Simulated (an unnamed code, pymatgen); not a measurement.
**What does Mg6CrFe look like in a diffractometer?**

Space group Amm2 (no. 38), a = 4.7388 Å, b = 5.9466 Å, c = 10.7412 Å.

| site | atom | x | y | z |
| --- | --- | --- | --- | --- |
| 2a | Fe | 0 | 1/2 | 0.3085 |
| 2b | Cr | 1/2 | 1/2 | 0.1899 |
| 2b | Mg | 1/2 | 0 | 0.1696 |
| 4e | Mg | 1/2 | 0.2596 | 0.4198 |
| 2a | Mg | 0 | 0 | 0.3297 |
| 4d | Mg | 0 | 0.7428 | 0.0826 |

The structure is made up (other elements in a known structure type) and was relaxed with DFT (PBEsol) in that symmetry; it need not be stable.

Q: Which lines appear with neutrons of λ = 2.0775 Å between 10° and 50°, and how strong are they (lines of intensity 0.5 or more; no thermal factor)?

| 2θ (°) | d (Å) | I | hkl |
| --- | --- | --- | --- |
| 22.304 | 5.3706 | 8.6 | 002 |
| 23.035 | 5.2025 | 8.3 | 011 |
| 25.324 | 4.7388 | 7.3 | 100 |
| 33.995 | 3.5533 | 5.5 | 102 |
| 34.496 | 3.5033 | 14.9 | 111 |
| 39.589 | 3.0673 | 7.9 | 013 |
| 40.896 | 2.9733 | 0.5 | 020 |
| 45.515 | 2.6853 | 15.2 | 004 |
| 47.072 | 2.6012 | 100.0 | 022 |
| 47.582 | 2.5750 | 2.4 | 113 |
| 48.716 | 2.5186 | 4.4 | 120 |

The strongest lines are 022 at 47.07°, 004 at 45.52° and 111 at 34.50°. These are simulated lines (pymatgen; kinematic powder neutron diffraction, constant wavelength, bound coherent scattering lengths of natural elements, Lorentz factor 1/(sin² θ cos θ), nuclear scattering alone).

Intensity goes as |F|² × multiplicity × Lorentz factor, with F = Σ b exp(−B s²) × Σ exp 2πi(hx + ky + lz) over the elements, s = sin θ/λ (b in fm):

| hkl | s (Å⁻¹) | Fe: b·T × phase sum | Cr: b·T × phase sum | Mg: b·T × phase sum | abs F | m | L | I |
| --- | --- | --- | --- | --- | --- | --- | --- | --- |
| 022 | 0.192 | 9.45 × (-1.48-1.34i) | 3.63 × (-1.46+1.37i) | 5.38 × (-6.28-0.06i) | 53.7 | 4 | 6.8 | 100.0 |
| 002 | 0.093 | 9.45 × (-1.48-1.34i) | 3.63 × (-1.46+1.37i) | 5.38 × (2.03+0.07i) | 11.1 | 2 | 27.2 | 8.6 |
| 102 | 0.141 | 9.45 × (-1.48-1.34i) | 3.63 × (1.46-1.37i) | 5.38 × (-0.12+3.45i) | 9.4 | 4 | 12.2 | 5.5 |

For 022, |F| is 59 % of what all atoms in phase would give; for 102 it is 10 %.

Measured cost of the runs behind these results (Mg6CrFe), all on 4 threads of Intel Xeon Platinum 8581C at 2.30GHz (Emerald Rapids), shared host:

| program | run | level | atoms | k-mesh | cutoff | wall time |
| --- | --- | --- | --- | --- | --- | --- |
| pymatgen | neutron powder pattern | – | – | – | – | 0.89 s |
| unnamed code | cell relaxation | PBEsol, spin-polarised | 8 | 6×5×5 | 420 eV | 75 s |

[A formula made up here can match a known compound.]
